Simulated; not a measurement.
# Minibands of ZrSe2/MgBr2 superlattices

Aim: gap, minibands and decay constants of ZrSe2/MgBr2 superlattices of several periods. The crystals are ZrSe2 1T layers and MgBr2 1T layers, on a common net of side 3.83 Å (+1.3 % and +0.0 % against typed lattice constants near PBE's). Layer spacings come from each crystal relaxed along the normal on that net, and the joins take the mean spacing. The stacks are then relaxed. The first steps treat the bulk crystals alone.

Main program and level: unnamed code; PBE+D3(BJ) DFT, plane waves, PAW files, in the first sound run; inputs show where later runs differ.

## 1. The starting structure

The structure is trigonal, space group P-3m1 (No. 164). The conventional cell has a = 3.830 Å, b = 3.830 Å, c = 6.140 Å, α = 90.00°, β = 90.00°, γ = 120.00°. Nearest to Se lie 3 Zr at 2.72 Å. Zr has 6 Se at 2.72 Å nearest. Farther neighbours and most contacts between anions are not listed.

## 2. Relaxing along the normal, strain 0.0132, crystal ZrSe2 1T layers

The crystal is held to the common net and relaxed along the normal.

Contents of input.yaml:

```yaml
crystal:
  lattice:
    - [3.83, 0.0, 0.0]
    - [-1.915, 3.3168772965, 0.0]
    - [0.0, 0.0, 6.14]
  atoms:
    - { symbol: Se, position: [0.3333333333, 0.6666666667, 0.0] }
    - { symbol: Zr, position: [0.0, 0.0, 0.2573289902] }
    - { symbol: Se, position: [0.6666666667, 0.3333333333, 0.5146579805] }
kpoints:
  mp_grid: { grid: [8, 8, 4] }
scf:
  occupations: { method: fixed }
  max_iter: 120
hamiltonian:
  xc: pbe
  dispersion: d3bj
output: {}
relax:
  f_tol: 0.01
  max_steps: 40
  cell: { fix: [a, b, angles] }
```

Run with:

```bash
$ dft run input.yaml --threads 4 --pin off --max-ram 8192MiB --backend cpu --events-out ev --progress --plain --runs-dir out
```

Numbers of over 12 decimals in the logs are rounded to 6 here.

Output:

```text
Engine: dft, aarch64-unknown-linux-gnu
Pseudopotentials: kind: paw
Pseudopotential: Se, paw, valence charge 16, recommended cutoff 420 eV (normal), Se.paw
Pseudopotential: Zr, paw, valence charge 12, recommended cutoff 420 eV (normal), Zr.paw
Functional definition: PBE
  parameter kappa = 0.804
  parameter beta = 0.066725
  exchange = pbe_x(kappa = kappa, mu = beta*pi^2/3)
  correlation = pbe_c(beta = beta)
Crystal: 3 atoms, lattice volume = 78.000 Å³
Basis set: ecut = 420 eV, 1545 PW (Γ), exchange–correlation on 54×54×90 points (8 copies of the dense FFT grid, shifted against one another)
Bands: 27, of which v1, the nominal top of the filled ones, is band 22 counted from 1 (21 counted from 0)
Symmetry: 12 space group operations
Space group: P-3m1 (ITA 164), of the structure as read, at distance tolerance 4.3e-5 Å
k-points: 35 of 256
Non-local potential: Se, projectors of the file, l = 0: 2, l = 1: 2, l = 2: 3, l = 3: 1
Non-local potential: Zr, projectors of the file, l = 0: 3, l = 1: 2, l = 2: 2, l = 3: 2
PAW form: soft (Blöchl's): semilocal exchange-correlation on the pseudo side does not see the compensation charge
PAW one-centre angular grid: Se, 590 points (default); XC on 64 Gauss nodes
PAW one-centre angular grid: Zr, 590 points (default); XC on 64 Gauss nodes
Initial density: superposition of atomic densities (neutral atoms: chi_scale 0, normalization atom), corrected by the library's trained network
Initial wavefunctions: pseudopotential atomic-orbital guess
Functional: x = pbe(κ = 0.804, μ = 0.219515), c = pbe(β = 0.066725)
SCF iter   1: F=—  HF=-15127.168672 eV  |F-HF|=—  |Δ(HF+E_count)|=         —  Δρ=1.15e-3  dr2=7.60e-4  ethr=1.77e-3  ⟨swp⟩=4.0  Hψ=3393  notcnv=0  defer=55
preconditioner: auto → Resta (q_TF=auto, 2.480 Å⁻¹)  ε∞=5.7  [insulator: Δε(μ)=0.261 eV  Ē_g=7.735 eV  n_scr=22 (ndim 8)  ℏωp=16.8 eV  f_vac=0.052  ε∞_Penn≈5.7]
SCF iter   2: F=—  HF=-15127.168480 eV  |F-HF|=—  |Δ(HF+E_count)|=   1.92e-4  Δρ=6.27e-4  dr2=1.87e-4  ethr=1.73e-6  ⟨swp⟩=2.0  Hψ=2065  notcnv=0  defer=105
SCF iter   3: F=—  HF=-15127.168629 eV  |F-HF|=—  |Δ(HF+E_count)|=   1.48e-4  Δρ=1.98e-4  dr2=5.32e-5  ethr=4.26e-7  ⟨swp⟩=2.0  Hψ=1701  notcnv=0  defer=61
automatic band count: iteration 3 solves 26 bands in place of 27: the levels show a gap, and the empty bands left out lie too high to hold charge; the band table lists the bands solved (type scf.n_extra_bands for more)
SCF iter   4: F=—  HF=-15127.168625 eV  |F-HF|=—  |Δ(HF+E_count)|=   3.23e-6  Δρ=7.47e-5  dr2=4.30e-6  ethr=1.21e-7  ⟨swp⟩=2.1  Hψ=1603  notcnv=0  defer=1
SCF iter   5: F=—  HF=-15127.168630 eV  |F-HF|=—  |Δ(HF+E_count)|=   4.20e-6  Δρ=2.27e-5  dr2=4.04e-7  ethr=9.77e-9  ⟨swp⟩=2.0  Hψ=1645  notcnv=0  defer=1
SCF iter   6: F=—  HF=-15127.168629 eV  |F-HF|=—  |Δ(HF+E_count)|=   5.75e-7  Δρ=1.14e-5  dr2=1.19e-7  ethr=2.27e-10  ⟨swp⟩=4.9  Hψ=3477  notcnv=0
SCF iter   7: F=-15127.168629 eV  HF=-15127.168629 eV  |F-HF|=9.02e-9  |Δ(HF+E_count)|=   3.34e-8  Δρ=3.38e-6  dr2=8.77e-9  ethr=2.27e-10  ⟨swp⟩=4.0  Hψ=3283  notcnv=0
SCF 1 converged in 7 iterations: F = -15127.168629 eV  dr2 = 8.77e-9
  greatest PAW one-centre occupation: 1.000 electrons in one spin orbital (limit 2), on the Se atom at site 2 (counted from 0), in its partial waves of l = 2
relax step   1: F+E_penalty+E_count = -15127.16862905 eV  Δ(F+E_penalty+E_count) = +0.000e0 eV  max|allowed force component| = 1.848e-1 eV/Å  Δτ_max = 0.0000 Å  P = -3.147 GPa  Ω = 78.000 Å³  fix = [a, b, alpha, beta, gamma]  reactions: a -3.705, b -3.705 GPa  (7 SCF iters, dr2 threshold 1.00e-7 eV, accepted)
Crystal: 3 atoms, lattice volume = 76.238 Å³
Basis set: ecut = 420 eV, 1461 PW (Γ), exchange–correlation on 54×54×90 points (8 copies of the dense FFT grid, shifted against one another)
Initial density: handed on by an earlier stage of this run
Initial wavefunctions: those handed on with the density
iter 1 solved again at ethr=1.98e-5 eV; its pass at ethr=3.10e-3 eV (dr2=8.70e-3 eV) is discarded
SCF iter   1: F=—  HF=-15127.166000 eV  |F-HF|=—  |Δ(HF+E_count)|=         —  Δρ=2.35e-3  dr2=8.72e-3  ethr=1.98e-5  ⟨swp⟩=1.3  Hψ=4779  notcnv=0  defer=62
automatic band count: iteration 1 solves 26 bands in place of 27: the levels show a gap, and the empty bands left out lie too high to hold charge; the band table lists the bands solved (type scf.n_extra_bands for more)
preconditioner: auto → Resta (q_TF=auto, 2.489 Å⁻¹)  ε∞=6.3  [insulator: Δε(μ)=0.228 eV  Ē_g=7.401 eV  n_scr=22 (ndim 8)  ℏωp=17.0 eV  f_vac=0.049  ε∞_Penn≈6.3]
SCF iter   2: F=—  HF=-15127.164491 eV  |F-HF|=—  |Δ(HF+E_count)|=   1.51e-3  Δρ=1.11e-3  dr2=9.37e-4  ethr=1.98e-5  ⟨swp⟩=2.5  Hψ=1189  notcnv=0  defer=70
SCF iter   3: F=—  HF=-15127.164410 eV  |F-HF|=—  |Δ(HF+E_count)|=   8.08e-5  Δρ=4.86e-4  dr2=2.32e-4  ethr=2.13e-6  ⟨swp⟩=2.8  Hψ=1618  notcnv=0  defer=70
SCF iter   4: F=—  HF=-15127.164436 eV  |F-HF|=—  |Δ(HF+E_count)|=   2.60e-5  Δρ=1.33e-4  dr2=2.06e-5  ethr=5.27e-7  ⟨swp⟩=2.8  Hψ=1655  notcnv=0  defer=32
SCF iter   5: F=—  HF=-15127.164438 eV  |F-HF|=—  |Δ(HF+E_count)|=   1.74e-6  Δρ=5.96e-5  dr2=1.97e-6  ethr=4.68e-8  ⟨swp⟩=2.0  Hψ=1645  notcnv=0  defer=51
SCF iter   6: F=-15127.164441 eV  HF=-15127.164441 eV  |F-HF|=3.82e-7  |Δ(HF+E_count)|=   2.69e-6  Δρ=1.40e-5  dr2=1.69e-7  ethr=6.82e-10  ⟨swp⟩=5.0  Hψ=3552  notcnv=0
SCF 2 converged in 6 iterations: F = -15127.164441 eV  dr2 = 1.69e-7
relax step   2: F+E_penalty+E_count = -15127.16444122 eV  Δ(F+E_penalty+E_count) = +4.188e-3 eV  max|allowed force component| = 3.893e-1 eV/Å  Δτ_max = 0.0266 Å  P = -0.424 GPa  Ω = 76.238 Å³  energy of the carried Pulay correction = +1.669e-4 eV  fix = [a, b, alpha, beta, gamma]  (6 SCF iters, dr2 threshold 3.00e-7 eV, rejected (line search))
Crystal: 3 atoms, lattice volume = 77.142 Å³
Basis set: ecut = 420 eV, 1497 PW (Γ), exchange–correlation on 54×54×90 points (8 copies of the dense FFT grid, shifted against one another)
iter 1 solved again at ethr=7.26e-6 eV; its pass at ethr=3.10e-3 eV (dr2=3.19e-3 eV) is discarded
SCF iter   1: F=—  HF=-15127.177183 eV  |F-HF|=—  |Δ(HF+E_count)|=         —  Δρ=1.67e-3  dr2=3.00e-3  ethr=7.26e-6  ⟨swp⟩=2.0  Hψ=4482  notcnv=0  defer=70
automatic band count: iteration 1 solves 26 bands in place of 27: the levels show a gap, and the empty bands left out lie too high to hold charge; the band table lists the bands solved (type scf.n_extra_bands for more)
preconditioner: auto → Resta (q_TF=auto, 2.485 Å⁻¹)  ε∞=6.3  [insulator: Δε(μ)=0.247 eV  Ē_g=7.370 eV  n_scr=22 (ndim 8)  ℏωp=16.9 eV  f_vac=0.050  ε∞_Penn≈6.3]
SCF iter   2: F=—  HF=-15127.176590 eV  |F-HF|=—  |Δ(HF+E_count)|=   5.93e-4  Δρ=8.07e-4  dr2=4.12e-4  ethr=6.81e-6  ⟨swp⟩=2.1  Hψ=1157  notcnv=0  defer=70
SCF iter   3: F=—  HF=-15127.176540 eV  |F-HF|=—  |Δ(HF+E_count)|=   5.00e-5  Δρ=2.89e-4  dr2=8.42e-5  ethr=9.37e-7  ⟨swp⟩=3.0  Hψ=1702  notcnv=0  defer=68
SCF iter   4: F=—  HF=-15127.176550 eV  |F-HF|=—  |Δ(HF+E_count)|=   9.57e-6  Δρ=9.43e-5  dr2=9.42e-6  ethr=1.91e-7  ⟨swp⟩=3.0  Hψ=1645  notcnv=0  defer=4
SCF iter   5: F=—  HF=-15127.176551 eV  |F-HF|=—  |Δ(HF+E_count)|=   7.17e-7  Δρ=2.98e-5  dr2=6.26e-7  ethr=2.14e-8  ⟨swp⟩=2.0  Hψ=1645  notcnv=0
SCF iter   6: F=—  HF=-15127.176551 eV  |F-HF|=—  |Δ(HF+E_count)|=   5.21e-7  Δρ=1.11e-5  dr2=1.08e-7  ethr=1.42e-9  ⟨swp⟩=2.0  Hψ=1645  notcnv=0
SCF iter   7: F=—  HF=-15127.176551 eV  |F-HF|=—  |Δ(HF+E_count)|=   1.82e-7  Δρ=2.19e-6  dr2=3.72e-9  ethr=2.46e-10  ⟨swp⟩=2.0  Hψ=1190  notcnv=0
SCF iter   8: F=—  HF=-15127.176551 eV  |F-HF|=—  |Δ(HF+E_count)|=   1.13e-8  Δρ=4.47e-7  dr2=1.98e-10  ethr=8.45e-12  ⟨swp⟩=2.0  Hψ=1190  notcnv=0
SCF iter   9: F=-15127.176551 eV  HF=-15127.176551 eV  |F-HF|=2.91e-11  |Δ(HF+E_count)|=  6.04e-10  Δρ=1.15e-7  dr2=1.75e-11  ethr=1.00e-12  ⟨swp⟩=6.0  Hψ=4332  notcnv=0
SCF 3 converged in 9 iterations: F = -15127.176551 eV  dr2 = 1.75e-11
relax step   3: F+E_penalty+E_count = -15127.17655131 eV  Δ(F+E_penalty+E_count) = -7.922e-3 eV  max|allowed force component| = 5.953e-3 eV/Å  Δτ_max = 0.0031 Å  P = -2.269 GPa  Ω = 77.142 Å³  energy of the carried Pulay correction = +8.078e-5 eV  fix = [a, b, alpha, beta, gamma]  reactions: a -3.067, b -3.067 GPa  (9 SCF iters, accepted)
[...]
relax step   4: F+E_penalty+E_count = -15127.17913928 eV  Δ(F+E_penalty+E_count) = -2.588e-3 eV  max|allowed force component| = 5.065e-3 eV/Å  Δτ_max = 0.0269 Å  P = -1.904 GPa  Ω = 75.575 Å³  energy of the carried Pulay correction = +2.306e-4 eV  fix = [a, b, alpha, beta, gamma]  reactions: a -2.939, b -2.939 GPa  (7 SCF iters, dr2 threshold 3.00e-7 eV, accepted)
[...]
relax step   5: F+E_penalty+E_count = -15127.17928938 eV  Δ(F+E_penalty+E_count) = -1.501e-4 eV  max|allowed force component| = 6.401e-4 eV/Å  Δτ_max = 0.0067 Å  P = -1.979 GPa  Ω = 75.936 Å³  energy of the carried Pulay correction = +1.958e-4 eV  fix = [a, b, alpha, beta, gamma]  reactions: a -2.956, b -2.956 GPa  (6 SCF iters, dr2 threshold 6.82e-8 eV, accepted)
Basis set: ecut = 420 eV, 1459 PW (Γ), exchange–correlation on 54×54×80 points (8 copies of the dense FFT grid, shifted against one another)
Initial wavefunctions: pseudopotential atomic-orbital guess (no wavefunctions were taken with the density)
iter 1 solved again at ethr=7.30e-9 eV; its pass at ethr=3.10e-3 eV (dr2=3.21e-6 eV) is discarded
SCF iter   1: F=—  HF=-15127.179116 eV  |F-HF|=—  |Δ(HF+E_count)|=         —  Δρ=2.72e-5  dr2=9.40e-8  ethr=7.30e-9  ⟨swp⟩=3.0  Hψ=6211  notcnv=0  defer=105
preconditioner: auto → Resta (q_TF=auto, 2.491 Å⁻¹)  ε∞=5.8  [insulator: Δε(μ)=0.135 eV  Ē_g=7.811 eV  n_scr=22 (ndim 8)  ℏωp=17.0 eV  f_vac=0.038  ε∞_Penn≈5.8]
SCF iter   2: F=—  HF=-15127.179101 eV  |F-HF|=—  |Δ(HF+E_count)|=   1.55e-5  Δρ=1.47e-5  dr2=3.64e-8  ethr=2.14e-10  ⟨swp⟩=2.0  Hψ=1633  notcnv=0  defer=105
SCF iter   3: F=—  HF=-15127.179101 eV  |F-HF|=—  |Δ(HF+E_count)|=   6.55e-8  Δρ=4.02e-6  dr2=7.45e-9  ethr=8.27e-11  ⟨swp⟩=2.0  Hψ=1306  notcnv=0  defer=105
SCF iter   4: F=—  HF=-15127.179101 eV  |F-HF|=—  |Δ(HF+E_count)|=   7.11e-9  Δρ=9.23e-7  dr2=1.09e-9  ethr=1.69e-11  ⟨swp⟩=2.9  Hψ=1578  notcnv=0  defer=105
SCF iter   5: F=—  HF=-15127.179101 eV  |F-HF|=—  |Δ(HF+E_count)|=   1.48e-9  Δρ=4.45e-7  dr2=2.67e-10  ethr=2.49e-12  ⟨swp⟩=2.0  Hψ=1171  notcnv=0  defer=105
SCF iter   6: F=-15127.179101 eV  HF=-15127.179101 eV  |F-HF|=1.27e-11  |Δ(HF+E_count)|=  4.62e-10  Δρ=8.81e-8  dr2=6.06e-12  ethr=1.00e-12  ⟨swp⟩=4.1  Hψ=4558  notcnv=0
SCF 6 converged in 6 iterations: F = -15127.179101 eV  dr2 = 6.06e-12
relax step   6: F+E_penalty+E_count = -15127.17910072 eV  Δ(F+E_penalty+E_count) = +1.887e-4 eV  max|allowed force component| = 7.784e-4 eV/Å  Δτ_max = 0.0000 Å  P = -1.979 GPa  Ω = 75.936 Å³  fix = [a, b, alpha, beta, gamma]  reactions: a -2.956, b -2.956 GPa  stress off target by 2.48e-2 GPa on what of the cell is left free  SCF on the basis re-selected at this cell (its energy is not comparable with the rows above)  (6 SCF iters)
basis re-selected at this cell: Δ(F+E_penalty+E_count) = +1.887e-4 eV, ΔP = -0.000 GPa vs the last step (what re-selecting the basis moved, of the pressure what is left beyond the Pulay correction that the steps carried, after the strain that the cell walked since its last selection, with what the two solves' SCF thresholds leave and, on support functions, any second-order correction that the steps lacked; it is no measure of the basis error at this ecutwfc). The dense FFT grid was sized anew with the basis: this SCF ran on 27×27×40 points, the steps before it on 27×27×45, so part of this shift can come from that change (see relax.cell in the input reference). [rest of the remark cut]
SCF converged after 6 iterations
Free energy (F): -15127.179101 eV
Harris-Foulkes:  -15127.179101 eV  (|F-HF|=1.27e-11)
Internal energy: -15127.179101 eV  (E = F + TS)
E sigma→0 (E₀):  -15127.179101 eV
Fermi energy:    9.262540 eV
--- Per-component energies (eV) ---
  E_band       = -885.047554
  E_kinetic    = 569.575534
  E_local      = -5720.355030  (includes V_loc(G=0)·N_el)
  E_nonlocal   = -1114.004879
  E_hartree    = 2704.276247
  E_xc         = -370.985150
  E_vxc        = -388.396128  (∫ρ·V_xc dr)
  E_paw        = -6775.315260  (= ΣΔE_a)
  E_vpaw       = 359.581695  (= ΣTr[D̂ρ^β])
  E_aug_tail   = -0.001171  (compensation charges beyond the density's cutoff)
  E_ewald      = -4419.201387
  E_disp       = -1.168004  (pairwise vdW)
  E_smearing   = -0.000000  (= −TS)
  E_closure    = -0.000000  (closes the sum)
  Σ components = -15127.179101   (vs F -15127.179101, Δ=0.00e0)
--- Forces (eV/Å), atoms counted from 1 ---
  atom   1  Se     0.00000000     0.00000000    -0.00077841
  atom   2  Zr    -0.00000000     0.00000000     0.00000000
  atom   3  Se     0.00000000    -0.00000000     0.00077841
  max |Σ_I F_I| component: 4.63e-18 eV/Å
--- Stress (GPa, compression-positive) ---
       -2.956076      -0.000000      -0.000000
        0.000000      -2.956076       0.000000
        0.000000       0.000000      -0.024848
  P = ⅓ Tr σ = -1.9790 GPa (-19.790 kbar)
--- Relaxed structure (5 steps of the walk, 4 accepted, 1 SCFs on fresh bases) ---
  F+E_penalty+E_count = -15127.17910072 eV   max|allowed force component| = 7.784e-4 eV/Å   (the final SCF, on the basis selected at the relaxed cell)
  cell:  # Å, volume = 75.9364 Å³
    - [3.830000, 0, 0]
    - [-1.915000, 3.316877, 0]
    - [0, 0, 5.977531]
  atoms:
    - { symbol: Se, position: [0.333333, 0.666667, -0.0027803] }
    - { symbol: Zr, position: [0, 0, 0.257329] }
    - { symbol: Se, position: [0.666667, 0.333333, 0.517438] }
```

It took 6.3 s on 4 threads of Arm Neoverse V2, shared host; peak memory 0.43 GiB; 22 s of CPU time.

Relaxation path:

```
step  energy less that of the first step (eV)  largest force component (eV/Å)  pressure (GPa)  volume (Å³)
   1                                   0.0000                          0.1848           -3.15        78.00
   2                                   0.0042                          0.3893           -0.42        76.24
   3                                  -0.0079                          0.0060           -2.27        77.14
   4                                  -0.0105                          0.0051           -1.90        75.57
   5                                  -0.0107                          0.0006           -1.98        75.94
  6*                                  -0.0105                          0.0008           -1.98        75.94
```

Relaxation steps marked * repeat the geometry before them on a plane-wave basis chosen anew for their cell, so energy and pressure can jump there. Relaxation step 2 was tried and not accepted.

Forces are held to the 12 operations that the run works with; a distortion that breaks them can't arise in this run.

```
conventional cell, symmetrised  before  after  change
                         a (Å)   3.830  3.830  +0.0 %
                         b (Å)   3.830  3.830  +0.0 %
                         c (Å)   6.140  5.978  -2.6 %
              volume (Å³/atom)   26.00  25.31  -2.6 %
```

The atoms that moved most (Å, as changes of fractional coordinates times the final cell):

```
atom     dx     dy      dz  length
 Se3  0.000  0.000   0.017   0.017
 Se1  0.000  0.000  -0.017   0.017
```

Final coordinates:

```xyz
3
Lattice="3.8300 0.0000 0.0000 -1.9150 3.3169 0.0000 0.0000 0.0000 5.9775" Properties=species:S:1:pos:R:3 pbc="T T T"
Se    0.0000    2.2113   -0.0166
Zr    0.0000    0.0000    1.5382
Se    1.9150    1.1056    3.0930
```

Numbers from this step:

```yaml
free_energy: -15127.1791 eV
fermi_energy: 9.263 eV
pressure: -1.979 GPa
```

The relaxation ends with a largest force component of 7.8e-4 eV/Å.

## 3. Band edges, strain 0.0132, crystal ZrSe2 1T layers

This step: PBE DFT, plane waves, PAW files.

The band edges of this cell are searched, off the mesh as well.

Contents of input.yaml:

```yaml
crystal:
  lattice:
    - [3.83, 0.0, 0.0]
    - [-1.915, 3.3168772965, 0.0]
    - [0.0, 0.0, 5.9775313442]
  atoms:
    - { symbol: Se, position: [0.3333333333, 0.6666666667, -0.0027802972] }
    - { symbol: Zr, position: [0.0, 0.0, 0.2573289902] }
    - { symbol: Se, position: [0.6666666667, 0.3333333333, 0.5174382777] }
kpoints:
  mp_grid: { grid: [8, 8, 4] }
  band_path: { path: [VBM, CBM], npoints: 24 }
scf:
  occupations: { method: fixed }
  max_iter: 120
hamiltonian:
  xc: pbe
output:
  eigenvalues: true
checkpoint:
  write: ZrSe2.run
  compress: false
  write_wavefunctions: false
```

Output:

```text
[...]
Crystal: 3 atoms, lattice volume = 75.936 Å³
Basis set: ecut = 420 eV, 1459 PW (Γ)
Bands: 27, of which v1, the nominal top of the filled ones, is band 22 counted from 1 (21 counted from 0)
Symmetry: 12 space group operations
[...]
k-points: 35 of 256
[...]
SCF iter   1: F=—  HF=-15126.011187 eV  |F-HF|=—  |Δ(HF+E_count)|=         —  Δρ=1.26e-3  dr2=1.04e-3  ethr=1.77e-3  ⟨swp⟩=4.1  Hψ=3389  notcnv=0  defer=59
[...]
SCF iter   6: F=-15126.011103 eV  HF=-15126.011103 eV  |F-HF|=2.21e-9  |Δ(HF+E_count)|=   1.49e-7  Δρ=6.35e-6  dr2=4.02e-8  ethr=2.27e-10  ⟨swp⟩=8.1  Hψ=3550  notcnv=0
SCF 1 converged in 6 iterations: F = -15126.011103 eV  dr2 = 4.02e-8
[...]
NSCF: frozen V_eff on 34 k-points
[...]
SCF converged after 6 iterations
Free energy (F): -15126.011103 eV
[...]
Internal energy: -15126.011103 eV  (E = F + TS)
E sigma→0 (E₀):  -15126.011103 eV
Fermi energy:    9.262542 eV
[...]
--- Band table (eV; the first three rows and the last of 35) ---
  k-point 0: bands = [... 18 lower, 6.2825, 8.9320, 8.9320, 9.2625, 10.0448, 10.0448, 10.5835, 13.1248, ... 1 higher]
  k-point 1: bands = [... 18 lower, 6.3201, 8.1166, 8.8004, 8.8004, 10.0242, 10.0242, 10.8288, 13.3926, ... 1 higher]
  k-point 2: bands = [... 18 lower, 6.3601, 6.8569, 8.6746, 8.6746, 10.0022, 10.0022, 10.8954, 13.6818, ... 1 higher]
  k-point 34: bands = [... 18 lower, 6.0988, 6.4483, 7.0369, 7.3503, 10.4685, 11.2270, 11.3037, 13.4407, ... 1 higher]
```

Run time: 3.3 s. Hardware: 4 threads; peak memory 0.38 GiB; 10 s of CPU time.

Numbers from this step:

* free energy: -15126.0111 eV
* gap on the k-mesh: 0.1346 eV
* gap on path: 0.1346 eV, by band count; negative where bands overlap
* edge places on path: 0, 1.083 1/A along the path

Electronic bands along the path, in eV, zero at the Fermi level (highest filled level under fixed occupations); v1 is the highest filled band, c1 the lowest empty one:

```
  point     v4     v3     v2     v1    c1    c2    c3    c4
    VBM  -2.98  -0.33  -0.33   0.00  0.78  0.78  1.32  3.86
halfway  -2.68  -2.67  -1.56  -1.36  0.58  1.81  1.99  3.98
    CBM  -2.96  -2.68  -1.27  -1.08  0.13  2.17  2.48  4.01
```

The searched edges give 0.135 eV, as on the mesh.

[end of part 1 of 5]

[Logs are printed without paths, hosts, clocks, repeated set-up lines and the standing remarks that a program may print on its own settings, such as how far it seeks lower states.]

[Hosts, paths, dates, database ids (printed as entryN), source tags and the programs' standing remarks are cut or masked in the printed files.]
